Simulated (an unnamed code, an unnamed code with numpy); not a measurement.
# AlGa3N4 (ordered alloy, x = 0.75, cubic ordering, run in its primitive cell, cell built by hand): Seebeck coefficient, 300 K against p-type doping, fitted and tested on a withheld row

The structure was built from a prototype and need not be the compound's stable phase.

System: AlGa3N4 (ordered alloy, x = 0.75, cubic ordering, run in its primitive cell, cell built by hand), 3 Ga, 1 Al and 4 N in the cell, space group P-43m. Cell as run: a = 4.466, b = 4.466, c = 4.466 Å, angles 90.0, 90.0, 90.0°, 8 atoms.

Method: DFT r2SCAN, scalar-relativistic, plane waves, PAW; PAW set soft_1 (unnamed code). Settings shared by all rows: cutoff 500 eV. The valence top is 3-fold degenerate, so holes have several branches whose masses depend on direction. Spin–orbit coupling, left out here, would split a branch off, which lowers the hole density of states and the p-type Seebeck coefficient. Semilocal functionals usually give gaps that are too small, and light masses that are too light along with them. Spin–orbit coupling is left out, which can shift and split bands of the heavier elements.

Boltzmann transport in rigid bands with a constant relaxation time, without phonon drag. Mean of the diagonal.

Results; the value marked ? is withheld:

| p-type doping (cm⁻³) | Seebeck coefficient, 300 K (μV/K) |
| --- | --- |
| 1.000e17 | 872.9 |
| 1.000e18 | 674.5 |
| 3.000e18 | ? |
| 1.000e19 | 476.3 |
| 3.000e19 | 382.2 |
| 1.000e20 | 280.5 |
| 3.000e20 | 191.7 |
| 1.000e21 | 108.0 |

**Question.** Fit the rows given and predict the Seebeck coefficient, 300 K at p-type doping = 3.000e18 cm⁻³.

**Law.** For a non-degenerate semiconductor the Seebeck coefficient moves by (k/e) ln 10 = 198 μV/K for each decade of carriers, a straight line in log10 n. Only rows with |S| over 200 μV/K (a picked bound, near the onset of degeneracy) and past any maximum of |S| are used. In symbols, S = c0 + c1 log10 n, with Seebeck coefficient, 300 K in μV/K.

**Fit.** Least squares on 5 rows: the means are 18.6954 for log10 n and 537.28 for the value; the sums about the means are Sxx = 5.76362 and Sxy = -1139.21. So c1 = Sxy/Sxx = -197.656 and c0 = 537.28 − c1 × 18.6954 = 4232.53.

| p-type doping (cm⁻³) | log10 n | computed | fit | computed − fit |
| --- | --- | --- | --- | --- |
| 1.000e17 | 17 | 872.9 | 872.38 | 0.52 |
| 1.000e18 | 18 | 674.5 | 674.72 | -0.22 |
| 1.000e19 | 19 | 476.3 | 477.07 | -0.77 |
| 3.000e19 | 19.477 | 382.2 | 382.78 | -0.58 |
| 1.000e20 | 20 | 280.5 | 279.41 | 1.09 |

The slope is -198 μV/K a decade, 100 % of the non-degenerate 198.

**Prediction.** At p-type doping = 3.000e18 cm⁻³, log10 n = 18.477, so the law predicts 580.44 μV/K. The computed value is 579.9 μV/K, 0.54 below the prediction (0.1 % of it). The row lies between fitted rows, so this is an interpolation. The miss is smaller than the rms residual of the fit, 0.70.

Measured cost of this study's runs, whether or not they are used above (unnamed code, r2SCAN, AlGa3N4, 8 atoms, k-mesh 4×4×4, cutoff 500 eV), all on 4 threads of Arm Neoverse V1, shared host:

| run | dense mesh | runs | wall time |
| --- | --- | --- | --- |
| SCF | – | 1 | 3.3 s |
| cell relaxation | – | 2 | 7.8 to 12 s each |
| SCF, dense-mesh levels and bands, from a saved state | 10×10×10 | 1 | 15 s |
| SCF and states at listed k-points, from a saved state | – | 1 | 18 s |

Each time is that of one step. Some steps read the files of earlier runs, which need not all be listed here.

[Hosts, paths, dates, database ids (printed as entryN), source tags and the programs' standing remarks are cut or masked in the printed files.]
